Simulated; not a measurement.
# Calculated records

**Lattice dynamics of LaBi (model cell, started as CsCl type)**

The structure is cubic, space group Pm-3m (No. 221). Conventional cell: a = 3.981 Å, b = 3.981 Å, c = 3.981 Å, α = 90.00°, β = 90.00°, γ = 90.00°. La has 8 Bi at 3.45 Å nearest. Bi has 8 La at 3.45 Å nearest. Farther neighbours are not listed.

```xyz
2
Lattice="3.9811 0.0000 0.0000 0.0000 3.9811 0.0000 0.0000 0.0000 3.9811" Properties=species:S:1:pos:R:3 pbc="T T T"
La    0.0000    0.0000    0.0000
Bi    1.9905    1.9905    1.9905
```

```
method                                                  : DFT PBEsol, scalar-relativistic, plane waves, PAW
program                                                 : unnamed code
settings of one run                                     : cutoff 420 eV, 12×12×12 k-mesh, 4×4×4 q-mesh, Methfessel-Paxton occupations, smearing width 0.15 eV
cost                                                    : 4 runs, 8.7 min in all on 4 threads of Arm Neoverse V2, shared host (the runs of this entry)
notes                                                   : The structure was built from a prototype and need not be the compound’s stable phase. The program’s warnings: eigensolver not converged and vibrations at or below zero. With no gap, or one that is small against the smearing, the frequencies hang on the k mesh and the smearing, most of all near Kohn anomalies. Spin-orbit coupling is left out, which can matter for the heavy elements here. A phonon run warned that its eigensolver left some bands unconverged in a pass. The starting cell was built on a prototype and not taken from a measurement, so the phase need not exist. These are harmonic frequencies at zero temperature: anharmonic shifts, linewidths and thermal expansion are left out.
space group after relaxation (within 0.01 Å)            : Pm-3m
volume per atom                                         : 31.5 Å³
electronic character                                    : no gap on this mesh
highest optical mode at the zone centre (no LO-TO term) : 79.6 cm⁻¹
lowest optical zone-centre mode                         : 79.6 cm⁻¹
lowest mode on the q mesh (acoustic modes at Γ apart)   : -53.8 cm⁻¹
highest frequency on the path or at a solved wavevector : 118 cm⁻¹
imaginary modes on the 4×4×4 q mesh                     : yes
```

Modes are clearly imaginary (beyond 10i cm⁻¹) at 5 of the 10 irreducible wavevectors, most at q = (0, 0, -0.5) (53.8i cm⁻¹), so this structure is not a minimum of the energy. The optical modes at Γ form one degenerate level at 80 cm⁻¹.

[Logs are printed without paths, hosts, clocks, repeated set-up lines and the standing remarks that a program may print on its own settings, such as how far it seeks lower states.]

[Hosts, paths, dates, database ids (printed as entryN), source tags and the programs' standing remarks are cut or masked in the printed files.]
